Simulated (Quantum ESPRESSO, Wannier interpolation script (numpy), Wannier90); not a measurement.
# 1T MoSe2 monolayer: intrinsic spin Hall effect, part 2 of 3

Aim: the intrinsic spin Hall conductivity of 1T MoSe2 monolayer and its change with filling.

Quantum ESPRESSO and Wannier90; PBE, plane waves, spinors with spin–orbit coupling; Wannier interpolation.

So far. Step 3 (Relaxation): Over 8 geometries the lattice constant goes from 3.297 to 3.274 Å and the thickness between the outer atoms from 3.42 to 3.46 Å; the total force ends at 0.004 eV/Å. Step 4 (Self-consistent run): The run, held to time reversal, converged; its Fermi energy lies at 2.76 eV on this program's zero.

## 8. Wannier90

Level of this step: PBE plane-wave DFT on spinors with spin-orbit coupling, PseudoDojo norm-conserving fully relativistic potentials; Wannier functions (Wannier90).

The subspace is chosen for smoothness across the zone with the frozen states kept; with no localisation steps the functions are the projections of the trial orbitals on that subspace.

w.win reads:

```
num_wann = 28
num_bands = 94
exclude_bands = 1-28
dis_win_max = 24.19
dis_froz_max = 5.88
dis_num_iter = 100
dis_conv_tol = 1e-7
dis_mix_ratio = 0.8
num_iter = 0
conv_tol = 1e-6
conv_window = 4
num_print_cycles = 50
guiding_centres = true
spinors = true
spn_formatted = true
write_u_matrices = true
begin projections
f=0.000000,0.000000,0.500000:s;d
f=0.333333,0.666667,0.606919:s;p
f=0.666667,0.333333,0.393081:s;p
end projections
begin unit_cell_cart
ang
 3.27434857 0.00000000 0.00000000
 -1.63717429 2.83566904 0.00000000
 0.00000000 0.00000000 16.16000000
end unit_cell_cart
begin atoms_frac
Mo 0.00000000 0.00000000 0.50000000
Se 0.33333333 0.66666667 0.60691853
Se 0.66666667 0.33333333 0.39308147
end atoms_frac
mp_grid = 5 5 1
begin kpoints
 0.0000000000 0.0000000000 0.0000000000
 0.0000000000 0.2000000000 0.0000000000
 0.0000000000 0.4000000000 0.0000000000
 ... (the rest of the uniform mesh)
end kpoints
```

Launch:

```bash
$ OMP_NUM_THREADS=1 mpirun -n 4 wannier90.x w > wannier90.out
```

The program printed:

```text
[excerpt: banners, tables of k-points and intermediate centres left out]
                                    SYSTEM
                                    ------
                              Lattice Vectors (Ang)
                    a_1     3.274349   0.000000   0.000000
                    a_2    -1.637174   2.835669   0.000000
                    a_3     0.000000   0.000000  16.160000
                   Unit Cell Volume:     150.04510  (Ang^3)
                        Reciprocal-Space Vectors (Ang^-1)
                    b_1     1.918912   1.107884  -0.000000
                    b_2     0.000000   2.215768   0.000000
                    b_3     0.000000  -0.000000   0.388811
 *----------------------------------------------------------------------------*
 |   Site       Fractional Coordinate          Cartesian Coordinate (Ang)     |
 +----------------------------------------------------------------------------+
 | mo   1   0.00000   0.00000   0.50000   |    0.00000   0.00000   8.08000    |
 | se   1   0.33333   0.66667   0.60692   |   -0.00000   1.89045   9.80780    |
 | se   2   0.66667   0.33333   0.39308   |    1.63717   0.94522   6.35220    |
 *----------------------------------------------------------------------------*
                                ------------
                                K-POINT GRID
                                ------------
             Grid size =  5 x  5 x  1      Total points =   25
 *---------------------------------- MAIN ------------------------------------*
 |  Number of Wannier Functions               :                28             |
 |  Number of Objective Wannier Functions     :                28             |
[... cut ...]
 | Iter  Delta Spread     RMS Gradient      Spread (Ang^2)  |<-- CONV
 +--------------------------------------------------------------------+<-- CONV
 Initial State
      0     0.448E+02     0.0000000000       44.8385294652  <-- CONV
 Final State
  WF centre and spread    1  ( -0.000000,  0.000000,  8.080000 )     2.61996420
  WF centre and spread    2  (  0.000000,  0.000000,  8.080000 )     2.61996420
  WF centre and spread    3  (  0.000000, -0.000000,  8.080000 )     1.46168709
  WF centre and spread    4  ( -0.000000, -0.000000,  8.080000 )     1.46168709
  WF centre and spread    5  ( -0.000000, -0.000000,  8.080000 )     1.34974579
  WF centre and spread    6  (  0.000000,  0.000000,  8.080000 )     1.34974579
  WF centre and spread    7  ( -0.000000,  0.000000,  8.080000 )     1.34974300
  WF centre and spread    8  (  0.000000, -0.000000,  8.080000 )     1.34974300
  WF centre and spread    9  ( -0.000000, -0.000000,  8.080000 )     1.36261920
  WF centre and spread   10  (  0.000000,  0.000000,  8.080000 )     1.36261920
  WF centre and spread   11  ( -0.000000,  0.000000,  8.080000 )     1.36261865
  WF centre and spread   12  (  0.000000,  0.000000,  8.080000 )     1.36261865
  WF centre and spread   13  ( -0.000015,  1.890455,  9.792754 )     1.10550397
  WF centre and spread   14  ( -0.000015,  1.890455,  9.792754 )     1.10550396
  WF centre and spread   15  ( -0.000000,  1.890446,  9.835585 )     1.85881056
  WF centre and spread   16  ( -0.000000,  1.890446,  9.835585 )     1.85881051
  WF centre and spread   17  (  0.000015,  1.874757,  9.807877 )     1.74605841
  WF centre and spread   18  (  0.000015,  1.874757,  9.807877 )     1.74605837
  WF centre and spread   19  ( -0.000000,  1.906775,  9.807877 )     1.74607058
  WF centre and spread   20  ( -0.000000,  1.906775,  9.807877 )     1.74607054
  WF centre and spread   21  (  1.637189,  0.945214,  6.367246 )     1.10550394
  WF centre and spread   22  (  1.637189,  0.945214,  6.367246 )     1.10550396
  WF centre and spread   23  (  1.637175,  0.945223,  6.324415 )     1.85881047
  WF centre and spread   24  (  1.637175,  0.945223,  6.324415 )     1.85881052
  WF centre and spread   25  (  1.637159,  0.960912,  6.352123 )     1.74605833
  WF centre and spread   26  (  1.637159,  0.960912,  6.352123 )     1.74605837
  WF centre and spread   27  (  1.637175,  0.928894,  6.352123 )     1.74607051
  WF centre and spread   28  (  1.637175,  0.928894,  6.352123 )     1.74607055
  Sum of centres and spreads ( 13.097394, 22.685352,226.240000 )    44.83852941
         Spreads (Ang^2)       Omega I      =    34.658932242
        ================       Omega D      =     0.054715564
                               Omega OD     =    10.124881659
    Final Spread (Ang^2)       Omega Total  =    44.838529465
 Writing checkpoint file w.chk... done
 *---------------------------------------------------------------------------*
 |                               PLOTTING                                    |
 *---------------------------------------------------------------------------*
 All done: wannier90 exiting
```

This step gave:

```yaml
gauge_invariant_spread: 34.66 Å²
diagonal_spread: 0.05472 Å²
off_diagonal_spread: 10.12 Å²
total_spread: 44.84 Å²
```

## 9. Check of the interpolation

Before any sum the model is held against the path.

w.win reads:

```
(the same file with)
geninterp = true
```

Launch:

```bash
$ OMP_NUM_THREADS=1 postw90.x w > geninterp.out
```

The program printed:

```text
[excerpt: banners, tables of k-points and intermediate centres left out]
                                    SYSTEM
                                    ------
                              Lattice Vectors (Ang)
                    a_1     3.274349   0.000000   0.000000
                    a_2    -1.637174   2.835669   0.000000
                    a_3     0.000000   0.000000  16.160000
                   Unit Cell Volume:     150.04510  (Ang^3)
                        Reciprocal-Space Vectors (Ang^-1)
                    b_1     1.918912   1.107884  -0.000000
                    b_2     0.000000   2.215768   0.000000
                    b_3     0.000000  -0.000000   0.388811
 *----------------------------------------------------------------------------*
 |   Site       Fractional Coordinate          Cartesian Coordinate (Ang)     |
 +----------------------------------------------------------------------------+
 | mo   1   0.00000   0.00000   0.50000   |    0.00000   0.00000   8.08000    |
 | se   1   0.33333   0.66667   0.60692   |   -0.00000   1.89045   9.80780    |
 | se   2   0.66667   0.33333   0.39308   |    1.63717   0.94522   6.35220    |
 *----------------------------------------------------------------------------*
 *-------------------------------- POSTW90 -----------------------------------*
 |  Number of Wannier Functions               :                28             |
 |  Number of electrons per state             :                 1             |
 |  Scissor shift applied to conduction bands :             0.000             |
 |  Number of valence bands                   :       not defined             |
 |  Fermi energy (eV)                         :             0.000             |
 |  Output verbosity (1=low, 5=high)          :                 1             |
[... cut ...]
 *----------------------------------------------------------------------------*
 *----------------------------------------------------------------------------*
 *------------------------Generic Band Interpolation--------------------------*
 |  Compute Properties at given k-points      :                 T             |
 |  Calculate band gradients                  :                 F             |
 |  Write data into a single file             :                 T             |
 *----------------------------------------------------------------------------*
 *---------------------------------- K-MESH ----------------------------------*
 +----------------------------------------------------------------------------+
 |                    Distance to Nearest-Neighbour Shells                    |
 |                    ------------------------------------                    |
 |          Shell             Distance (Ang^-1)          Multiplicity         |
 |          -----             -----------------          ------------         |
 +----------------------------------------------------------------------------+
 | The b-vectors are chosen automatically                                     |
 | The following shells are used:                       1,  2                 |
 +----------------------------------------------------------------------------+
 |                        Shell   # Nearest-Neighbours                        |
 |                        -----   --------------------                        |
 |                          1               2                                 |
 |                          2               6                                 |
 +----------------------------------------------------------------------------+
 | Completeness relation is fully satisfied [Eq. (B1), PRB 56, 12847 (1997)]  |
 +----------------------------------------------------------------------------+
 |                  b_k Vectors (Ang^-1) and Weights (Ang^2)                  |
 |                  ----------------------------------------                  |
 |            No.         b_k(x)      b_k(y)      b_k(z)        w_b           |
 |            ---        --------------------------------     --------        |
 +----------------------------------------------------------------------------+
 |                           b_k Directions (Ang^-1)                          |
 |                           -----------------------                          |
 |            No.           x           y           z                         |
 |            ---        --------------------------------                     |
 +----------------------------------------------------------------------------+
 Reading restart information from file w.chk :
 written on   at 00:06:30 ... done
 *---------------------------------------------------------------------------*
 |                      Generic Band Interpolation routines                  |
 *---------------------------------------------------------------------------*
 |                                All done.                                  |
 *---------------------------------------------------------------------------*
 *===========================================================================*
 *===========================================================================*
 All done: postw90 exiting
```

Hardware: 1 MPI rank.

Wannier model against the run's bands. Electronic bands along the path, in eV, zero at the Fermi level; # counts the bands kept:

```csv
point,#11,#12,#13,#14,#15,#16,#17,#18
Γ,-0.86,-0.86,-0.86,-0.86,0.25,0.25,0.61,0.61
halfway,-1.65,-1.65,-1.54,-1.54,0.28,0.28,0.85,0.85
M,-2.26,-2.26,-1.17,-1.17,0.85,0.85,1.19,1.19
halfway,-2.87,-2.87,-0.74,-0.74,0.79,0.79,1.16,1.16
K,-3.82,-3.82,0.12,0.12,0.25,0.25,0.84,0.84
halfway,-2.10,-2.10,-0.89,-0.89,-0.09,-0.09,0.93,0.93
Γ,-0.86,-0.86,-0.86,-0.86,0.25,0.25,0.61,0.61
```

The same for DFT:

```csv
point,#11,#12,#13,#14,#15,#16,#17,#18
Γ,-0.86,-0.86,-0.86,-0.86,0.25,0.25,0.61,0.61
M,-2.27,-2.27,-1.21,-1.21,0.91,0.91,1.36,1.36
K,-3.76,-3.76,0.11,0.11,0.22,0.22,0.77,0.77
Γ,-0.86,-0.86,-0.86,-0.86,0.25,0.25,0.61,0.61
```

Numbers from this step:

```
miss along the path near the Fermi energy, r.m.s.  : 0.0434 eV
miss along the path near the Fermi energy, largest : 0.1748 eV
```

(Part 2 of 3 ends here.)

[Logs and program files are shortened in this print: banners, set-up blocks, solver, clock and traceback lines can be left out without a mark of their own.]

[Logs are printed without paths, hosts, clocks, repeated set-up lines and the standing remarks that a program may print on its own settings, such as how far it seeks lower states.]

[Hosts, paths, dates, database ids (printed as entryN), source tags and the programs' standing remarks are cut or masked in the printed files.]

[Where a cell is said to come from a database of computed structures, the database is the Materials Project.]

[Lattice constants of own cells that a recipe calls measured were typed without a cited source.]

[This study's Quantum ESPRESSO runs used version 7.5.]
